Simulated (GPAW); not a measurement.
## Near-edge structure at the Ti K edge of TiAu (P4/nmm)

What does one-electron theory with a core hole give for the Ti K edge of TiAu (P4/nmm)?

Method: X-ray absorption from dipole matrix elements to empty bands, plane-wave PAW LDA, without spin-orbit coupling, in GPAW 26.7.0.

## 1. The starting structure

The structure is tetragonal, space group P4/nmm (No. 129). Conventional cell: a = 3.322 Å, b = 3.322 Å, c = 6.103 Å, α = 90.00°, β = 90.00°, γ = 90.00°. Au has 5 Ti at 2.72 to 3.03 Å and 4 Au at 2.90 Å nearest. Nearest to Ti lie 5 Au at 2.72 to 3.03 Å and 4 Ti at 2.87 Å. Farther neighbours are not listed.

As a file:

```xyz
4
Lattice="3.3223 0.0000 0.0000 0.0000 3.3223 0.0000 0.0000 0.0000 6.1029" Properties=species:S:1:pos:R:3 pbc="T T T"
Au    1.6611    0.0000    3.9038
Au    0.0000    1.6611    2.1992
Ti    1.6611    0.0000    0.8270
Ti    0.0000    1.6611    5.2760
```

## 2. The field without a hole

The ground state comes first: it tells whether the system has a gap, which decides how the excited electron is treated.

The input, scf.py:

```python
import numpy as np
from ase import Atoms
from ase.parallel import parprint, paropen
from gpaw import GPAW, PW, FermiDirac, Mixer, MixerDif, setup_paths
from gpaw.test import gen
setup_paths.insert(0, '.')
gen('Ti', name='nch1s', xcname='LDA', corehole=(1, 0, 0), write_xml=True)
from gpaw.mpi import world
world.barrier()

atoms = Atoms('Au2Ti2',
    cell=[[3.32226218, 0, 0],
     [0, 3.32226218, 0],
     [0, 0, 6.10292196]],
    scaled_positions=[[0.5, 0, 0.63965515],
     [0, 0.5, 0.36034485],
     [0.5, 0, 0.13550115],
     [0, 0.5, 0.86449885]],
    pbc=True)
atoms.calc = calc = GPAW(legacy_gpaw=True, mode=PW(430, force_complex_dtype=True), xc='LDA', setups={2: 'nch1s'},
    kpts={'size': (8, 8, 4), 'gamma': True}, occupations=FermiDirac(0.05),
    charge=0, mixer=Mixer(0.1, 5, 50), maxiter=150,
    convergence={'density': 0.0001, 'eigenstates': 1e-6}, txt='scf.txt')
energy = atoms.get_potential_energy() + calc.get_reference_energy()
ef = calc.get_fermi_level()
out = dict(energy=energy, fermi=ef, forces=atoms.get_forces().tolist())
parprint(f'all-electron energy {energy:.4f} eV, Fermi level {ef:.4f} eV')
ev = np.array([[calc.get_eigenvalues(k, s) for k in range(len(calc.get_ibz_k_points()))] for s in range(calc.get_number_of_spins())])
out['homo'], out['lumo'], out['counts'] = ev[ev < ef].max(), ev[ev > ef].min(), sorted(set((ev < ef).sum((0, 2)).tolist()))
out['filled'] = (ev[:, 0] < ef).sum(1).tolist()
import json
with paropen('out.json', 'w') as f:
    json.dump(out, f)
```

Command:

```console
> OMP_NUM_THREADS=1 mpirun -n 4 gpaw python scf.py
```

Numbers of over 12 decimals in the logs are rounded to 6 here.

The log of the run:

```text
Input parameters:
  convergence: {density: 0.0001,
                eigenstates: 1e-06}
  kpts: {gamma: True,
         size: (8, 8, 4)}
  maxiter: 150
  mixer: {backend: pulay,
          beta: 0.1,
          method: separate,
          nmaxold: 5,
          weight: 50}
  mode: {ecut: 430.0,
         force_complex_dtype: True,
         name: pw}
  occupations: {fixmagmom: False,
                name: fermi-dirac,
                width: 0.05}
  setups: {2: nch1s}

Initialize ...

[... PAW data sets ...]

Reference energy: -1078975.043983  # eV

Spin-paired calculation

[... convergence settings ...]
Symmetries present (total): 4
  [... symmetry matrices ...]

256 k-points: 8 x 8 x 4 Monkhorst-Pack grid + [1/16,1/16,1/8]
75 k-points in the irreducible part of the Brillouin zone
       k-points in crystal coordinates                weights
   0:     0.00000000    0.00000000    0.00000000          1/256
   1:     0.00000000    0.00000000    0.25000000          2/256
   2:     0.00000000    0.00000000    0.50000000          1/256
   3:     0.00000000    0.12500000    0.00000000          2/256
   4:     0.00000000    0.12500000    0.25000000          4/256
   5:     0.00000000    0.12500000    0.50000000          2/256
   6:     0.00000000    0.25000000    0.00000000          2/256
   7:     0.00000000    0.25000000    0.25000000          4/256
   8:     0.00000000    0.25000000    0.50000000          2/256
   9:     0.00000000    0.37500000    0.00000000          2/256
          ...
  74:     0.50000000    0.50000000    0.50000000          1/256

Wave functions: Plane wave expansion
  Cutoff energy: 430.000 eV
  Number of coefficients (min, max): 1338, 1382
  Pulay-stress correction: 0.000000 eV/Ang^3 (de/decut=0.000000)
  Using FFTW library
  Wavefunction extrapolation:
    Improved wavefunction reuse through dual PAW basis

Occupation numbers: Fermi-Dirac:
  width: 0.0500  # eV

Eigensolver
   Davidson(niter=2)

Densities:
  Coarse grid: 16*16*30 grid
  Fine grid: 32*32*60 grid
  Total Charge: 0.000000

Density mixing:
  Method: separate
  Backend: pulay
  Linear mixing parameter: 0.1
  old densities: 5
  Width of damping distribution: 1.1
  Damping of long wavelength oscillations: 50

[... Hamiltonian set-up ...]
Number of atoms: 4
Number of atomic orbitals: 44
Number of bands in calculation: 32
Number of valence electrons: 46
Bands to converge: occupied

... initialized

Initializing position-dependent things.

Density initialized from atomic densities
Creating initial wave functions:
  32 bands from LCAO basis set

Positions:
   0 Au     1.661131    0.000000    3.903765    ( 0.0000,  0.0000,  0.0000)
   1 Au     0.000000    1.661131    2.199156    ( 0.0000,  0.0000,  0.0000)
   2 Ti     1.661131    0.000000    0.826953    ( 0.0000,  0.0000,  0.0000)
   3 Ti     0.000000    1.661131    5.275969    ( 0.0000,  0.0000,  0.0000)

Unit cell:
           periodic     x           y           z      points  spacing
  1. axis:    yes    3.322262    0.000000    0.000000    16     0.2076
  2. axis:    yes    0.000000    3.322262    0.000000    16     0.2076
  3. axis:    yes    0.000000    0.000000    6.102922    30     0.2034

  Lengths:   3.322262   3.322262   6.102922
  Angles:   90.000000  90.000000  90.000000

Effective grid spacing dv^(1/3) = 0.2062

iter:   1   -30.511171
iter:   2   -26.751278   -0.63  -1.15
iter:   3   -25.843759   -1.09  -1.35
iter:   4   -25.481677   -1.16  -1.54
iter:   5   -25.476546   -2.34  -2.03
iter:   6   -25.689824   -1.41  -2.09
iter:   7   -25.456879   -1.90  -1.79
iter:   8   -25.448065   -2.53  -2.41
iter:   9   -25.448041c  -3.71  -2.97
iter:  10   -25.447424c  -3.84  -2.97
iter:  11   -25.447641c  -3.80  -3.24
iter:  12   -25.447416c  -4.60  -3.34
iter:  13   -25.447449c  -5.03  -3.46
iter:  14   -25.447376c  -4.83  -3.57
iter:  15   -25.447377c  -6.25c -4.51c

Converged after 15 iterations.

Dipole moment: (-0.000000, -0.000000, 0.000000) |e|*Ang

Energy contributions relative to reference atoms: (reference = -1078975.043983)

Kinetic:        -19.702304
Potential:      +13.659691
External:        +0.000000
XC:             -19.743106
Entropy (-ST):   -0.024526
Local:           +0.350605
SIC:             +0.000000
--------------------------
Free energy:    -25.459639
Extrapolated:   -25.447377

Showing only first 2 kpts
 Kpt  Band  Eigenvalues  Occupancy
  0    21      8.47893    2.00000
  0    22      9.86773    0.00006
  0    23      9.86773    0.00006
  0    24     10.67603    0.00000

  1    21      8.57194    2.00000
  1    22      9.92368    0.00002
  1    23      9.92368    0.00002
  1    24     10.69107    0.00000

Fermi level: 9.35093

No gap
No difference between direct/indirect transitions

Forces in eV/Ang:
  0 Au    0.00000    0.00000    0.09838
  1 Au    0.00000    0.00000   -0.09838
  2 Ti    0.00000    0.00000    0.01322
  3 Ti    0.00000    0.00000   -0.01322
Scalar-relativistic atomic LDA calculation for Ti (Titanium, Z=22)
Core hole in 1s state (1s occupation: 2.0)
600 radial gridpoints.
|------------------------------------------------|
|------------------------------------------------|
[... the atom generator's iteration count ...]

Energy contributions:
-------------------------
Kinetic:     +858.169401
XC:           -40.035523
Potential:  -1669.760805
-------------------------
Total:       -851.626927

state      eigenvalue         ekin         rmax
-----------------------------------------------
1s^2.0 :  -178.412898   235.142209        0.046
2s^2.0 :   -19.674824    40.676506        0.270
2p^6.0 :   -16.315972    39.591103        0.219
3s^2.0 :    -2.287902     8.427789        0.869
3p^6.0 :    -1.425558     7.161594        0.900
3d^2.0 :    -0.164024     3.704740        0.977
4s^2.0 :    -0.168799     0.875365        2.882
4p^0.0 :    -0.056429     0.465286        3.811
-----------------------------------------------
(units: Bohr and Hartree)

Generating PAW setup
Kinetic energy of the core from tauc = 793.509929
Cutoffs:
rc(s)=2.400
rc(p)=2.000
rc(d)=2.000
rc(vbar)=1.800
rc(comp)=2.300
rc(nct)=2.400

Kinetic energy of the core states: 789.184048
Charge: 0.0
Core electrons: 10.0
Valence electrons: 12.0
Pseudo-core charge: 0.000001
Shape function alpha=1.890
Pseudo-electron charge 6.382666
state    eigenvalue         norm
--------------------------------
3s(2) :    -2.287902     0.302066
4s(2) :    -0.168799     0.990650
3p(6) :    -1.425558     0.436626
4p(0) :    -0.056429     0.981035
3d(2) :    -0.164024     0.588737
*d    :     0.835976
--------------------------------

Diagonalizing with gridspacing h=0.050

state   all-electron     PAW
-------------------------------
3s:      -2.287902    -2.288205
3p:      -1.425558    -1.426242
3d:      -0.164024    -0.164519
*f:                    0.065395
-------------------------------
all-electron energy -1079000.4914 eV, Fermi level 9.3509 eV
```

Elapsed: 15 s, on 4 MPI ranks of Intel Xeon Platinum 8488C (Sapphire Rapids), shared host; peak memory 0.2 GiB; 56 s of CPU time.

The mesh shows no gap, so the system is treated as a metal and the core electron is put at the Fermi level (neutral cell).

## 3. Spectrum without a core hole, Ti atom 3

This cheap baseline ignores the attraction of the hole: it shows the absorber's empty states as they are in the ground state. The data set with a hole of occupation 0 only carries the core orbital.

The absorber has 4 Au at 2.72 Å, 4 Ti at 2.87 Å, 2 Au at 3.03 to 3.08 Å and 4 Ti at 3.32 Å (14-fold, site symmetry 4mm).

The input, xas.py:

```python
import numpy as np
from ase import Atoms
from ase.parallel import parprint, paropen
from gpaw import GPAW, PW, FermiDirac, Mixer, MixerDif, setup_paths
from gpaw.test import gen
setup_paths.insert(0, '.')
gen('Ti', name='nch1s', xcname='LDA', corehole=(1, 0, 0), write_xml=True)
from gpaw.mpi import world
world.barrier()

atoms = Atoms('Au2Ti2',
    cell=[[3.32226218, 0, 0],
     [0, 3.32226218, 0],
     [0, 0, 6.10292196]],
    scaled_positions=[[0.5, 0, 0.63965515],
     [0, 0.5, 0.36034485],
     [0.5, 0, 0.13550115],
     [0, 0.5, 0.86449885]],
    pbc=True)
atoms.calc = calc = GPAW(legacy_gpaw=True, mode=PW(430, force_complex_dtype=True), xc='LDA', setups={2: 'nch1s'},
    kpts={'size': (10, 10, 6), 'gamma': True}, occupations=FermiDirac(0.1),
    charge=0, mixer=Mixer(0.1, 5, 50), maxiter=150,
    convergence={'density': 0.0001, 'eigenstates': 1e-6}, txt='scf.txt')
energy = atoms.get_potential_energy() + calc.get_reference_energy()
ef = calc.get_fermi_level()
out = dict(energy=energy, fermi=ef, forces=atoms.get_forces().tolist())
parprint(f'all-electron energy {energy:.4f} eV, Fermi level {ef:.4f} eV')
ev = np.array([[calc.get_eigenvalues(k, s) for k in range(len(calc.get_ibz_k_points()))] for s in range(calc.get_number_of_spins())])
out['homo'], out['lumo'], out['counts'] = ev[ev < ef].max(), ev[ev > ef].min(), sorted(set((ev < ef).sum((0, 2)).tolist()))
out['filled'] = (ev[:, 0] < ef).sum(1).tolist()

from ase.units import Ha
from gpaw.xas import dipole_matrix_elements
nb = int(calc.get_number_of_electrons() / 2) + 53
top, nb = nb, nb + 8 + nb // 12
nscf = calc.fixed_density(kpts={'size': (6, 6, 3), 'gamma': True}, nbands=nb,
    convergence={'bands': top, 'eigenstates': 5e-3}, maxiter=60, txt='nscf.txt')
cell = atoms.cell.array
ops = [cell.T @ U.T @ np.linalg.inv(cell.T) for U in nscf.wfs.kd.symmetry.op_scc]
E = np.arange(-25, 34, 0.1)
fwhm = np.interp(E, [4, 25], [0.94, 3.5])
Y, X, zero, highest = 0, 0, 1e9, 1e9
for spin in range(nscf.get_number_of_spins()):
    wfs = nscf.wfs
    mine = wfs.bd.get_slice()  # this rank's bands
    A = dipole_matrix_elements(wfs.setups[2])
    eps = np.zeros((wfs.kd.nibzkpts, nb))
    d = np.zeros((3, A.shape[1], wfs.kd.nibzkpts, nb), complex)
    for kpt in wfs.kpt_u:
        if kpt.s == spin and 2 in kpt.P_ani:
            eps[kpt.k, mine] = kpt.eps_n * Ha
            d[:, :, kpt.k, mine] = (kpt.weight * wfs.nspins / 2) ** 0.5 * np.inner(A, kpt.P_ani[2])
    world.sum(eps)
    world.sum(d)
    T = np.einsum('amkn,bmkn->abkn', d, d.conj()).real
    T = sum(np.einsum('ai,ijkn,bj->abkn', R, T, R) for R in ops) / len(ops)
    empty = eps > ef
    zero, highest = min(zero, eps[empty].min()), min(highest, eps[:, top - 1].min())
    lines = [(eps, T, empty)] if spin == 0 else lines + [(eps, T, empty)]
for eps, T, empty in lines:
    f = np.einsum('aakn->akn', T).reshape(3, -1)
    x = eps.ravel() - zero
    w = np.interp(x, E, fwhm) / 2.35482
    g = np.exp(-0.5 * ((E[:, None] - x) / w) ** 2) / (w * (2 * np.pi) ** 0.5)
    Y = Y + (f * empty.ravel()) @ g.T
    X = X + (f * ~empty.ravel()) @ g.T
out.update(E=E.round(2).tolist(), xas=Y.tolist(), xes=X.tolist(), zero=zero, valid=highest - zero, nk=len(eps), nb=nb)
for i in range(0, len(E), 10):
    parprint(f'{E[i]:7.2f}', *(f'{v:10.3e}' for v in Y[:, i]))
import json
with paropen('out.json', 'w') as f:
    json.dump(out, f)
```

Command:

```console
> OMP_NUM_THREADS=1 mpirun -n 4 gpaw python xas.py
```

The log of the run:

```text
Input parameters:
  convergence: {density: 0.0001,
                eigenstates: 1e-06}
  kpts: {gamma: True,
         size: (10, 10, 6)}
  maxiter: 150
  mixer: {backend: pulay,
          beta: 0.1,
          method: separate,
          nmaxold: 5,
          weight: 50}
  mode: {ecut: 430.0,
         force_complex_dtype: True,
         name: pw}
  occupations: {fixmagmom: False,
                name: fermi-dirac,
[...]
*d    :     0.835976
--------------------------------

Diagonalizing with gridspacing h=0.050

state   all-electron     PAW
-------------------------------
3s:      -2.287902    -2.288205
3p:      -1.425558    -1.426242
3d:      -0.164024    -0.164519
*f:                    0.065395
-------------------------------
all-electron energy -1079000.5042 eV, Fermi level 9.3660 eV
[...]
32.00  4.711e-07  4.711e-07  5.721e-07
  33.00  4.686e-07  4.686e-07  6.098e-07
[key lines of the parts left out:]
Converged after 15 iterations.
Dipole moment: (-0.000000, -0.000000, 0.000000) |e|*Ang
Free energy:    -25.497610
Fermi level: 9.36598
```

Elapsed: 28 s, on 4 MPI ranks; peak memory 0.29 GiB; 1.8 min of CPU time.

The Ti K spectrum, Ti atom 3, no core hole (energy from the lowest empty level; intensity scaled to a mean of 1 over the first 20 eV; polarised curves are means over the symmetry-equivalent atoms):

```tsv
E (eV)	isotropic	ε ⊥ c	ε ∥ c
-2.0	0.00	0.00	0.00
-1.4	0.00	0.00	0.00
-0.8	0.01	0.01	0.02
-0.2	0.18	0.14	0.27
0.4	0.43	0.38	0.54
1.0	0.36	0.35	0.38
1.6	0.38	0.32	0.50
2.2	0.36	0.33	0.43
2.8	0.47	0.52	0.38
3.4	0.59	0.58	0.62
4.0	0.69	0.64	0.79
4.6	0.67	0.67	0.65
5.2	0.51	0.55	0.44
5.8	0.52	0.57	0.42
6.4	0.63	0.68	0.55
7.0	0.69	0.66	0.76
7.6	0.78	0.74	0.87
8.2	0.87	0.89	0.84
8.8	1.02	1.03	1.01
9.4	1.14	1.08	1.26
10.0	1.18	1.11	1.31
10.6	1.22	1.22	1.23
11.2	1.25	1.28	1.18
11.8	1.23	1.24	1.23
12.4	1.27	1.22	1.39
13.0	1.39	1.29	1.60
13.6	1.57	1.45	1.80
14.2	1.77	1.66	1.98
14.8	1.88	1.80	2.06
15.4	1.83	1.76	1.98
16.0	1.69	1.63	1.79
16.6	1.54	1.52	1.59
17.2	1.39	1.40	1.37
17.8	1.19	1.19	1.18
18.4	0.97	0.94	1.03
19.0	0.82	0.77	0.92
19.6	0.76	0.74	0.81
20.2	0.80	0.83	0.73
20.8	0.87	0.97	0.68
21.4	0.96	1.09	0.69
22.0	1.01	1.15	0.73
22.6	1.03	1.16	0.77
23.2	1.02	1.13	0.79
23.8	0.98	1.07	0.80
24.4	0.94	1.00	0.81
25.0	0.89	0.94	0.80
25.6	0.86	0.90	0.79
26.2	0.85	0.89	0.79
26.8	0.86	0.91	0.78
27.4	0.89	0.94	0.78
28.0	0.91	0.98	0.78
28.6	0.93	1.00	0.79
29.2	0.93	1.00	0.80
29.8	0.94	0.99	0.84
30.4	0.95	0.97	0.91
31.0	0.97	0.96	1.00
31.6	1.00	0.95	1.10
```

Main maxima below 30 eV (height): 0.5 eV (0.43), 4.2 eV (0.70), 14.9 eV (1.89) and 22.6 eV (1.03). A K edge sees empty p states. The weak features of the first eV are p character mixed into the empty d bands; the main 4p edge lies above them.

The same matrix elements for filled bands give the Ti K emission of Ti atom 3 (ground-state approximation; energy from the lowest empty level, largest value 1):

```tsv
E (eV)	emission
-24.00	0.00
-23.25	0.00
-22.50	0.00
-21.75	0.00
-21.00	0.00
-20.25	0.00
-19.50	0.00
-18.75	0.00
-18.00	0.00
-17.25	0.00
-16.50	0.00
-15.75	0.00
-15.00	0.00
-14.25	0.00
-13.50	0.00
-12.75	0.00
-12.00	0.00
-11.25	0.00
-10.50	0.00
-9.75	0.00
-9.00	0.01
-8.25	0.05
-7.50	0.10
-6.75	0.25
-6.00	0.34
-5.25	0.42
-4.50	0.56
-3.75	0.44
-3.00	0.32
-2.25	0.29
-1.50	0.48
-0.75	0.99
0.00	0.43
0.75	0.02
1.50	0.00
2.25	0.00
3.00	0.00
```

Emission maxima: -4.4 eV (0.57) and -0.6 eV (1.00).

## 4. Reference energy of the supercell

The photon energy needs a difference of total energies, so the cell and mesh of the coming hole run are first run without a hole.

Changes to scf.py since step 2:

```diff
@@ -10,13 +10,25 @@
 
-atoms = Atoms('Au2Ti2',
-    cell=[[3.32226218, 0, 0],
-     [0, 3.32226218, 0],
-     [0, 0, 6.10292196]],
-    scaled_positions=[[0.5, 0, 0.63965515],
-     [0, 0.5, 0.36034485],
-     [0.5, 0, 0.13550115],
-     [0, 0.5, 0.86449885]],
+atoms = Atoms('Au8Ti8',
+    cell=[[0, 6.64452436, 0],
+     [-6.64452436, 0, 0],
+     [3.32226218, 3.32226218, 6.10292196]],
+    scaled_positions=[[0.68017243, 0.06982758, 0.63965515],
+     [0.68017243, 0.56982758, 0.63965515],
+     [0.18017242, 0.06982758, 0.63965515],
+     [0.18017242, 0.56982758, 0.63965515],
+     [0.06982758, 0.18017242, 0.36034485],
+     [0.06982758, 0.68017242, 0.36034485],
+     [0.56982758, 0.18017242, 0.36034485],
+     [0.56982758, 0.68017242, 0.36034485],
+     [0.93224942, 0.81775058, 0.13550115],
+     [0.93224942, 0.31775057, 0.13550115],
+     [0.43224943, 0.81775058, 0.13550115],
+     [0.43224943, 0.31775057, 0.13550115],
+     [0.81775058, 0.43224943, 0.86449885],
+     [0.81775058, 0.93224942, 0.86449885],
+     [0.31775057, 0.43224943, 0.86449885],
+     [0.31775057, 0.93224942, 0.86449885]],
     pbc=True)
-atoms.calc = calc = GPAW(legacy_gpaw=True, mode=PW(430, force_complex_dtype=True), xc='LDA', setups={2: 'nch1s'},
-    kpts={'size': (8, 8, 4), 'gamma': True}, occupations=FermiDirac(0.05),
+atoms.calc = calc = GPAW(legacy_gpaw=True, mode=PW(430, force_complex_dtype=True), xc='LDA', setups={8: 'nch1s'},
+    kpts={'size': (3, 3, 3), 'gamma': True}, occupations=FermiDirac(0.1),
     charge=0, mixer=Mixer(0.1, 5, 50), maxiter=150,
```

Command:

```console
> OMP_NUM_THREADS=1 mpirun -n 4 gpaw python scf.py
```

The log of the run:

```text
Input parameters:
  convergence: {density: 0.0001,
                eigenstates: 1e-06}
  kpts: {gamma: True,
         size: (3, 3, 3)}
  maxiter: 150
  mixer: {backend: pulay,
          beta: 0.1,
          method: separate,
          nmaxold: 5,
          weight: 50}
  mode: {ecut: 430.0,
         force_complex_dtype: True,
         name: pw}
  occupations: {fixmagmom: False,
                name: fermi-dirac,
[...]
<dir> UserWarning: Initial realspace grid (32,32,40) inconsistent with symmetries.
  warnings.warn(
<dir> UserWarning: Using symmetrized grid: (40,32,40).

  warnings.warn('Using symmetrized grid: ({},{},{}).\n'.format(*N_c))
<dir> UserWarning: Initial realspace grid (32,32,40) inconsistent with symmetries.
  warnings.warn(
<dir> UserWarning: Using symmetrized grid: (40,32,40).

  warnings.warn('Using symmetrized grid: ({},{},{}).\n'.format(*N_c))
all-electron energy -4316002.0305 eV, Fermi level 9.3925 eV
[key lines of the parts left out:]
Converged after 19 iterations.
Dipole moment: (3.017294, -3.017293, 0.000001) |e|*Ang
Free energy:   -101.999194
Fermi level: 9.39251
```

Run time: 64 s. Hardware: 4 MPI ranks; peak memory 0.31 GiB; 4.2 min of CPU time.

Reference energy: -4316002.031 eV with the cores included.

(Continued in part 2 of 2.)

[Banner, clock and machine lines of the logs are left out without a mark of their own.]

[Logs are printed without paths, hosts, clocks, repeated set-up lines and the standing remarks that a program may print on its own settings, such as how far it seeks lower states.]

[Hosts, paths, dates, database ids (printed as entryN), source tags and the programs' standing remarks are cut or masked in the printed files.]

[Lists of maxima count a maximum above −3 eV only where it reaches 4 % of the highest in the window and stands out from its surroundings by 2 % of it (1.5 % where it reaches 55 %); shoulders and weaker maxima are passed over, and of the rest the first, up to two pre-edge ones and the few strongest are named.]
